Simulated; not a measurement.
# How settings change the result for random alloy of the diamond Si-Ge line, x = 0.375 (64 atoms)

One fixed geometry of random alloy of the diamond Si-Ge line, x = 0.375 (64 atoms) is solved on a ladder of settings. A setting counts as converged where the r.m.s. difference of forces stays under 1 % of the r.m.s. force.

Main program and level: unnamed code; Kohn-Sham DFT, PBE, PAW (set soft_2), plane waves.

## (1) The structure

The cell holds 64 atoms: 24 Ge and 40 Si. Its edges and angles: a = 11.156 Å, b = 11.156 Å, c = 11.156 Å, α = 90.0°, β = 90.0°, γ = 90.0°. It derives from Si (diamond Si-Ge) and Ge, repeated 2×2×2. Diamond Si-Ge: 64 atoms, 24 of 64 Si sites given to Ge at random, cell and internal coordinates interpolated linearly between the end members (Vegard's rule); not relaxed, displaced by a Gaussian of 0.02 Å. Lattice constants are starting values near those of PBE.

What the set-up can't give: The host structure and its lattice constant were typed by rule, without a check against the phase diagram. Only the Γ point is sampled in the main run, in a cell whose shortest periodic width is 11 Å.

## (2) Plane-wave single point

This run is the reference for what follows, at a cutoff of 420 eV.

input.yaml reads:

```yaml
crystal:
  lattice:
    - [11.15625, 0.0, 0.0]
    - [0.0, 11.15625, 0.0]
    - [0.0, 0.0, 11.15625]
  atoms:
    - { symbol: Ge, position: [0.00291, 0.9989, 0.99905] }
    - { symbol: Si, position: [0.12308, 0.12655, 0.12087] }
    - { symbol: Ge, position: [0.00313, 0.24864, 0.25057] }
    - { symbol: Ge, position: [0.12455, 0.37762, 0.37131] }
    - { symbol: Si, position: [0.24942, 0.99931, 0.25203] }
    - { symbol: Si, position: [0.37303, 0.12469, 0.37343] }
    - { symbol: Ge, position: [0.25008, 0.25104, 0.99803] }
    - { symbol: Si, position: [0.37705, 0.37662, 0.1259] }
    - { symbol: Si, position: [0.00161, 0.99877, 0.49978] }
    - { symbol: Si, position: [0.12332, 0.12452, 0.62595] }
    - { symbol: Si, position: [0.99876, 0.24929, 0.74877] }
    - { symbol: Si, position: [0.12348, 0.3738, 0.87498] }
    - { symbol: Ge, position: [0.248, 0.00042, 0.75298] }
    - { symbol: Si, position: [0.37633, 0.12466, 0.87341] }
    - { symbol: Si, position: [0.24866, 0.25303, 0.50009] }
    - { symbol: Si, position: [0.37386, 0.37534, 0.62877] }
    - { symbol: Ge, position: [0.00022, 0.50111, 0.00054] }
    - { symbol: Si, position: [0.12437, 0.62295, 0.12437] }
    - { symbol: Ge, position: [0.99963, 0.75105, 0.2515] }
    - { symbol: Si, position: [0.12667, 0.87551, 0.37659] }
    - { symbol: Si, position: [0.24865, 0.50225, 0.25092] }
    - { symbol: Si, position: [0.37447, 0.62588, 0.37486] }
    - { symbol: Ge, position: [0.25203, 0.75272, 0.00392] }
    - { symbol: Ge, position: [0.3725, 0.87241, 0.1241] }
    - { symbol: Si, position: [0.00029, 0.50157, 0.50057] }
    - { symbol: Ge, position: [0.12137, 0.62445, 0.62648] }
    - { symbol: Ge, position: [0.00041, 0.75137, 0.7496] }
    - { symbol: Ge, position: [0.12464, 0.87533, 0.87574] }
    - { symbol: Si, position: [0.25036, 0.50021, 0.7488] }
    - { symbol: Si, position: [0.37568, 0.62522, 0.87702] }
    - { symbol: Ge, position: [0.25215, 0.75033, 0.49933] }
    - { symbol: Si, position: [0.37385, 0.87576, 0.62514] }
    - { symbol: Si, position: [0.49938, 8.0e-05, 0.99889] }
    - { symbol: Ge, position: [0.62625, 0.1242, 0.1272] }
    - { symbol: Si, position: [0.50072, 0.25106, 0.24804] }
    - { symbol: Si, position: [0.6253, 0.37633, 0.37329] }
    - { symbol: Si, position: [0.74952, 6.0e-05, 0.24754] }
    - { symbol: Si, position: [0.87556, 0.12652, 0.37346] }
    - { symbol: Ge, position: [0.75063, 0.24765, 0.99993] }
    - { symbol: Ge, position: [0.8721, 0.37701, 0.12573] }
    - { symbol: Ge, position: [0.49996, 0.99861, 0.50228] }
    - { symbol: Si, position: [0.62853, 0.12167, 0.62722] }
    - { symbol: Si, position: [0.50292, 0.25061, 0.74785] }
    - { symbol: Ge, position: [0.62655, 0.37468, 0.87392] }
    - { symbol: Si, position: [0.74779, 0.00099, 0.75142] }
    - { symbol: Si, position: [0.87388, 0.12593, 0.87295] }
    - { symbol: Ge, position: [0.75144, 0.25008, 0.49967] }
    - { symbol: Si, position: [0.87482, 0.37656, 0.62635] }
    - { symbol: Si, position: [0.50095, 0.50025, 0.00014] }
    - { symbol: Ge, position: [0.62611, 0.62542, 0.12622] }
    - { symbol: Si, position: [0.49944, 0.74564, 0.25186] }
    - { symbol: Si, position: [0.62892, 0.87579, 0.37482] }
    - { symbol: Si, position: [0.74976, 0.49979, 0.25003] }
    - { symbol: Ge, position: [0.87299, 0.62407, 0.37321] }
    - { symbol: Ge, position: [0.75045, 0.74947, 0.00089] }
    - { symbol: Si, position: [0.87469, 0.87677, 0.12538] }
    - { symbol: Si, position: [0.50393, 0.4966, 0.49884] }
    - { symbol: Ge, position: [0.62662, 0.62953, 0.62455] }
    - { symbol: Ge, position: [0.50008, 0.74959, 0.75239] }
    - { symbol: Si, position: [0.62448, 0.87622, 0.87443] }
    - { symbol: Si, position: [0.74772, 0.50056, 0.7509] }
    - { symbol: Si, position: [0.87732, 0.6248, 0.87389] }
    - { symbol: Si, position: [0.75101, 0.75043, 0.5005] }
    - { symbol: Si, position: [0.87487, 0.87708, 0.62566] }
kpoints:
  mp_grid: { grid: [1, 1, 1] }
hamiltonian:
  xc: pbe
scf:
  occupations: { method: fixed }
output:
  forces: true
  stress: true
  populations: intrinsic
  dos:
    method: { smearing: { sigma: 0.08 } }
    de: 0.1
    projected: { site_lists: { Ge: [Ge], Si: [Si] } }
  eigenvalues: true
  write_density: true
  write_potential: true
  volumetric_format: npy
  elf: true
```

Run with:

```sh
> dft run input.yaml --threads 4 --pin off --max-ram 8192MiB --backend cpu --events-out ev --progress --plain --runs-dir out
```

Numbers of over 12 decimals in the logs are rounded to 6 here.

The program printed:

```text
Engine: dft, aarch64-unknown-linux-gnu
Pseudopotentials: kind: paw
Pseudopotential: Ge, paw, valence charge 14, recommended cutoff 420 eV (normal), Ge.paw
Pseudopotential: Si, paw, valence charge 4, recommended cutoff 420 eV (normal), Si.paw
[... 5 lines on functional and potentials left out ...]
Crystal: 64 atoms, lattice volume = 1388.528 Å³
Basis set: ecut = 420 eV, 27201 PW (Γ), exchange–correlation on 150×150×150 points (8 copies of the dense FFT grid, shifted against one another)
Bands: 312, of which v1, the nominal top of the filled ones, is band 248 counted from 1 (247 counted from 0)
Symmetry: 1 space group operations
Space group: P1 (ITA 1), of the structure as read, at distance tolerance 1.1e-4 Å
k-points: 1
[... 5 lines on functional and potentials left out ...]
Initial density: superposition of atomic densities (neutral atoms: chi_scale 0, normalization atom), corrected by the library's trained network
Initial wavefunctions: pseudopotential atomic-orbital guess
Functional: x = pbe(κ = 0.804, μ = 0.219515), c = pbe(β = 0.066725)
SCF iter   1: F=—  HF=-128502.755376 eV  |F-HF|=—  |Δ(HF+E_count)|=         —  Δρ=1.89e-3  dr2=7.50e-2  ethr=1.77e-3  ⟨swp⟩=5.0  Hψ=1028  notcnv=0  defer=57
preconditioner: auto → Resta (q_TF=auto, 2.298 Å⁻¹)  ε∞=5.0  [insulator: Δε(μ)=0.541 eV  Ē_g=7.951 eV  n_scr=256 (ndim 8)  ℏωp=15.9 eV  f_vac=0.000  ε∞_Penn≈5.0]
SCF iter   2: F=—  HF=-128502.735129 eV  |F-HF|=—  |Δ(HF+E_count)|=   2.02e-2  Δρ=1.09e-3  dr2=2.45e-2  ethr=1.51e-5  ⟨swp⟩=2.0  Hψ=609  notcnv=0  defer=62
SCF iter   3: F=—  HF=-128502.735488 eV  |F-HF|=—  |Δ(HF+E_count)|=   3.59e-4  Δρ=6.35e-4  dr2=5.93e-3  ethr=4.94e-6  ⟨swp⟩=2.0  Hψ=507  notcnv=0  defer=62
SCF iter   4: F=—  HF=-128502.731367 eV  |F-HF|=—  |Δ(HF+E_count)|=   4.12e-3  Δρ=1.82e-4  dr2=6.28e-4  ethr=1.19e-6  ⟨swp⟩=2.0  Hψ=507  notcnv=0  defer=62
SCF iter   5: F=—  HF=-128502.731689 eV  |F-HF|=—  |Δ(HF+E_count)|=   3.22e-4  Δρ=5.79e-5  dr2=4.60e-5  ethr=1.27e-7  ⟨swp⟩=2.0  Hψ=505  notcnv=0  defer=55
SCF iter   6: F=—  HF=-128502.731045 eV  |F-HF|=—  |Δ(HF+E_count)|=   6.44e-4  Δρ=1.03e-5  dr2=1.47e-6  ethr=9.27e-9  ⟨swp⟩=2.0  Hψ=505  notcnv=0  defer=55
SCF iter   7: F=—  HF=-128502.731049 eV  |F-HF|=—  |Δ(HF+E_count)|=   3.91e-6  Δρ=4.54e-6  dr2=2.37e-7  ethr=2.97e-10  ⟨swp⟩=2.0  Hψ=505  notcnv=0  defer=55
SCF iter   8: F=-128502.731049 eV  HF=-128502.731049 eV  |F-HF|=5.01e-8  |Δ(HF+E_count)|=   1.23e-7  Δρ=1.18e-6  dr2=1.61e-8  ethr=2.02e-11  ⟨swp⟩=25.0  Hψ=3400  notcnv=0
SCF 1 converged in 8 iterations: F = -128502.731049 eV  dr2 = 1.61e-8
  greatest PAW one-centre occupation: 0.998 electrons in one spin orbital (limit 2), on the Ge atom at site 27 (counted from 0), in its partial waves of l = 2
SCF converged after 8 iterations
Free energy (F): -128502.731049 eV
Harris-Foulkes:  -128502.731049 eV  (|F-HF|=5.01e-8)
Internal energy: -128502.731049 eV  (E = F + TS)
E sigma→0 (E₀):  -128502.731049 eV
Fermi energy:    6.901628 eV
--- Per-component energies (eV) ---
  E_band       = -3754.025998
  E_kinetic    = 4280.139245
  E_local      = -74383.638719  (includes V_loc(G=0)·N_el)
  E_nonlocal   = 11088.128738
  E_hartree    = 33157.826737
  E_xc         = -4008.123105
  E_vxc        = -3404.626125  (∫ρ·V_xc dr)
  E_paw        = -69008.457170  (= ΣΔE_a)
  E_vpaw       = -7649.692151  (= ΣTr[D̂ρ^β])
  E_aug_tail   = 0.007829  (compensation charges beyond the density's cutoff)
  E_ewald      = -29628.614604
  E_smearing   = -0.000000  (= −TS)
  E_closure    = -0.000000  (closes the sum)
  Σ components = -128502.731049   (vs F -128502.731049, Δ=0.00e0)
--- Forces (eV/Å), atoms counted from 1 ---
  atom   1  Ge    -0.95589515     0.51807615     0.22589445
  atom   2  Si     0.73467309    -0.43614949     0.67303440
  atom   3  Ge    -0.52387893    -0.20981570    -0.40926949
  atom   4  Ge     0.30851468     0.16763926     0.83757043
  atom   5  Si    -0.39147578     0.39509909    -0.30844438
  atom   6  Si     0.08820718     0.42916000     0.13007101
  atom   7  Ge     0.27619389    -0.00617483     0.14222538
  atom   8  Si    -0.12309175     0.23672933     0.08003701
  atom   9  Si    -0.26466678     0.24994334    -0.02163180
  atom  10  Si    -0.02462396     0.34659365    -0.40701649
  atom  11  Si    -0.02380370     0.15173955     0.06581035
  atom  12  Si     0.10571800     0.19280331    -0.63167546
  atom  13  Ge     0.47907218     0.29693740    -0.66035737
  atom  14  Si     0.48884579     0.22344443     0.05324824
[...]
atom  63  Si     0.21320149     0.65253473    -0.15702271
  atom  64  Si    -0.26721218     0.14177580    -0.26288804
  max |Σ_I F_I| component: 5.11e-6 eV/Å
--- Stress (GPa, compression-positive) ---
        0.086383       0.154356      -0.113866
        0.154356       0.098162       0.189066
       -0.113866       0.189066       0.093436
  P = ⅓ Tr σ = 0.0927 GPa (0.927 kbar)
--- Band table (eV) ---
  k-point 0: bands = ["-17.7234", "-17.7171", "-17.7086", "-17.6591", [... 296 levels ...], "11.2314", "11.2658", "11.2743", "11.2778", "11.2873", "11.3023", "11.3229", "11.3346", "11.3508", "11.3712", "11.3999", "11.4064"]
--- intrinsic populations: 64 sites ---
  site symbol       q [e]
     0     Ge     14.0606
     1     Si      3.9382
     2     Ge     14.0348
[...]
63     Si      3.9867
  spilling = -0.000000 (of n_electrons = 496.000000)
```

Run time: 19 s. Hardware: 4 threads of Arm Neoverse V2, shared host; peak memory 1.5 GiB.

The run gave:

```yaml
free_energy: -128502.7310 eV
free_energy_per_atom: -2007.8552 eV/atom
scf_cycles: 8
pressure: 0.09266 GPa
r_m_s_force_component: 0.3808 eV/Å
longest_force: 1.67 eV/Å
fermi_energy: 6.902 eV
spacing_of_highest_filled_and_lowest_empty_level: 0.5321 eV
```

The r.m.s. force component of 0.38 eV/Å and the pressure of 0.093 GPa set the scale for the differences below.

## (3) K-mesh 2×2×2

A denser mesh tests the sampling of the Brillouin zone.

input.yaml, the sections that differ from step 2:

```yaml
kpoints:
  mp_grid: { grid: [2, 2, 2] }
output:
  forces: true
  stress: true
  populations: true
  dos:
    method: { smearing: { sigma: 0.08 } }
    de: 0.1
    projected: { site_lists: { Ge: [Ge], Si: [Si] } }
  eigenvalues: true
# crystal, hamiltonian, scf: as in step 2
```

The program printed:

```text
[...]
Crystal: 64 atoms, lattice volume = 1388.528 Å³
Basis set: ecut = 420 eV, 27201 PW (Γ), exchange–correlation on 150×150×150 points (8 copies of the dense FFT grid, shifted against one another)
Bands: 312, of which v1, the nominal top of the filled ones, is band 248 counted from 1 (247 counted from 0)
Symmetry: 1 space group operations
[...]
k-points: 8
[...]
SCF iter   1: F=—  HF=-128509.822360 eV  |F-HF|=—  |Δ(HF+E_count)|=         —  Δρ=1.36e-3  dr2=4.01e-2  ethr=1.77e-3  ⟨swp⟩=4.8  Hψ=8167  notcnv=0  defer=475
[...]
SCF iter   7: F=—  HF=-128509.808598 eV  |F-HF|=—  |Δ(HF+E_count)|=   1.99e-6  Δρ=4.64e-6  dr2=2.84e-7  ethr=3.92e-10  ⟨swp⟩=2.0  Hψ=4014  notcnv=0  defer=466
SCF iter   8: F=-128509.808598 eV  HF=-128509.808598 eV  |F-HF|=1.44e-8  |Δ(HF+E_count)|=   1.47e-8  Δρ=1.05e-6  dr2=2.80e-8  ethr=2.02e-11  ⟨swp⟩=12.9  Hψ=13882  notcnv=0
SCF 1 converged in 8 iterations: F = -128509.808598 eV  dr2 = 2.80e-8
[...]
SCF converged after 8 iterations
Free energy (F): -128509.808598 eV
[...]
Internal energy: -128509.808598 eV  (E = F + TS)
E sigma→0 (E₀):  -128509.808598 eV
Fermi energy:    6.855792 eV
[...]
Σ components = -128509.808598   (vs F -128509.808598, Δ=0.00e0)
--- Forces (eV/Å), atoms counted from 1 ---
  atom   1  Ge    -0.95304786     0.52012628     0.23774961
  atom   2  Si     0.73131876    -0.42474114     0.65105190
  atom   3  Ge    -0.50470973    -0.23078468    -0.40252533
  atom   4  Ge     0.29189833     0.17151051     0.83734438
[...]
atom  64  Si    -0.26231090     0.15095919    -0.28781423
  max |Σ_I F_I| component: 3.70e-6 eV/Å
--- Stress (GPa, compression-positive) ---
       -0.360880       0.156444      -0.114640
        0.156444      -0.339697       0.186411
       -0.114640       0.186411      -0.343344
  P = ⅓ Tr σ = -0.3480 GPa (-3.480 kbar)
--- Band table (eV; the first three rows and the last of 8) ---
[...]
--- Löwdin populations: 64 sites ---
  site symbol       q [e]
     0     Ge     14.0275
     1     Si      3.9138
     2     Ge     14.0047
[...]
63     Si      3.9544
  spilling = 0.003868 (of n_electrons = 496.000000)
```

Elapsed: 2.8 min, on 4 threads; peak memory 5.9 GiB.

The program notes that it cut back its work space to fit the memory limit.

Forces differ from the reference by 10 meV/Å r.m.s., 2.7 % of their size, over a tolerance of 1 %; the energy by -111 meV/atom, the pressure by -0.44 GPa and the gap by +0.011 eV. It took 2.8 min and 8 cycles; the reference's time can't be set against it, since the two runs asked for unlike analyses. This is the tighter run, so the reference isn't converged in this setting (nor is this run shown to be).

(Part 1 of 4 ends here.)

[Logs are printed without paths, hosts, clocks, repeated set-up lines and the standing remarks that a program may print on its own settings, such as how far it seeks lower states.]

[Hosts, paths, dates, database ids (printed as entryN), source tags and the programs' standing remarks are cut or masked in the printed files.]
